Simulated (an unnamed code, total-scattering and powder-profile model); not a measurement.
## One structure, several PDFs: VP2Rh

Space group P-3m1 (no. 164), a = 3.3171 Å, c = 5.7168 Å.

| site | atom | x | y | z |
| --- | --- | --- | --- | --- |
| 1b | Rh | 0 | 0 | 1/2 |
| 1a | V | 0 | 0 | 0 |
| 2d | P | 1/3 | 2/3 | 0.7475 |

A made-up structure: cell and coordinates come from a PBEsol relaxation of a made-up starting structure.

Simulated PDF in the usual small-box form: Gaussian pair peaks weighted by bi bj/⟨b⟩² (atomic numbers for X-rays), the baseline −4πρ₀r, resolution damping and a Fourier cut at Qmax. Base settings: neutron weights, Uiso Rh 0.0089, V 0.0104, P 0.0139 Å², Qmax 40 Å⁻¹, Qdamp 0.01 Å⁻¹, Qbroad 0.01 Å⁻¹, δ₂ 0 Å², r up to 8.0 Å.

Maxima of clear prominence from the shortest distance on (24 at most), r in Å (G in Å⁻²): 2.38 (3.9), 3.35 (6.5), 4.07 (-0.3), 4.74 (1.1), 5.26 (0.8), 5.76 (6.2), 6.63 (8.1), 7.43 (-1.7).

Change: Qmax to 35.

Maxima: 2.38 (3.9), 3.35 (6.5), 4.07 (-0.3), 4.74 (1.1), 5.26 (0.8), 5.76 (6.2), 6.63 (8.1), 7.43 (-1.7). Against the base, the maximum nearest 2.38 Å goes from 3.9 to 3.9 Å⁻² (shells may merge or split there), the r.m.s. of G beyond 5.6 Å goes from 3.72 to 3.72 and the largest change of G is -0.0 Å⁻², at 2.9 Å. Qmax sets the resolution: a lower cut widens all peaks alike and adds ripples of period 2π/Qmax.

Change: Qmax to 8.

Maxima: 2.38 (3.2), 3.33 (5.2), 4.11 (-1.2), 4.88 (0.9), 5.70 (4.9), 6.66 (4.9). Against the base, the maximum nearest 2.38 Å goes from 3.9 to 3.2 Å⁻² (shells may merge or split there), the r.m.s. of G beyond 5.6 Å goes from 3.72 to 2.98, the largest change of G is -3.2 Å⁻², at 6.6 Å and the ripple well below the shortest distance goes from 0.00 to 0.20. Qmax sets the resolution: a lower cut widens all peaks alike and adds ripples of period 2π/Qmax.

Change: the radiation to x-rays.

Maxima: 2.38 (3.4), 3.32 (4.0), 4.37 (3.6), 5.26 (0.3), 5.74 (2.8), 6.59 (9.4), 7.18 (0.8). Against the base, the maximum nearest 2.38 Å goes from 3.9 to 3.4 Å⁻² (shells may merge or split there), the r.m.s. of G beyond 5.6 Å goes from 3.72 to 3.81 and the largest change of G is +7.2 Å⁻², at 4.4 Å. Distances stay, weights change with bi bj. V scatters neutrons with a negative length, so pairs with the other elements lower G in the neutron run, where the deepest near point is -3.7 Å⁻² at 4.39 Å.

Change: Qdamp to 0.08.

Maxima: 2.38 (3.8), 3.35 (6.2), 4.07 (-0.3), 4.74 (1.0), 5.26 (0.7), 5.76 (5.6), 6.63 (7.1), 7.43 (-1.4). Against the base, the maximum nearest 2.38 Å goes from 3.9 to 3.8 Å⁻² (shells may merge or split there), the r.m.s. of G beyond 5.6 Å goes from 3.72 to 3.25 and the largest change of G is -1.0 Å⁻², at 6.7 Å. Qdamp scales G by exp(−(Qdamp r)²/2), so it lowers the near peaks least.

**Question.** One more setting was changed from the base, and the maxima became 2.38 (9.0), 3.35 (8.4), 4.08 (0.3), 4.74 (1.6), 5.26 (1.1), 5.76 (6.9), 6.63 (8.8), 7.43 (-1.6). Which, and how?

Against the base, the maximum nearest 2.38 Å goes from 3.9 to 9.0 Å⁻² (shells may merge or split there), the r.m.s. of G beyond 5.6 Å goes from 3.72 to 3.95 and the largest change of G is +4.8 Å⁻², at 2.4 Å. The change: δ₂ to 4. δ₂ narrows mostly the nearest peaks, as correlated motion does.

Measured cost of a run of the study that this comes from (unnamed code, cell relaxation, PBEsol, spin-polarised, VP2Rh, 4 atoms, k-mesh 9×9×5, cutoff 420 eV): 19 s on 4 threads of Arm Neoverse V1, shared host.

[A formula made up here can match a known compound.]
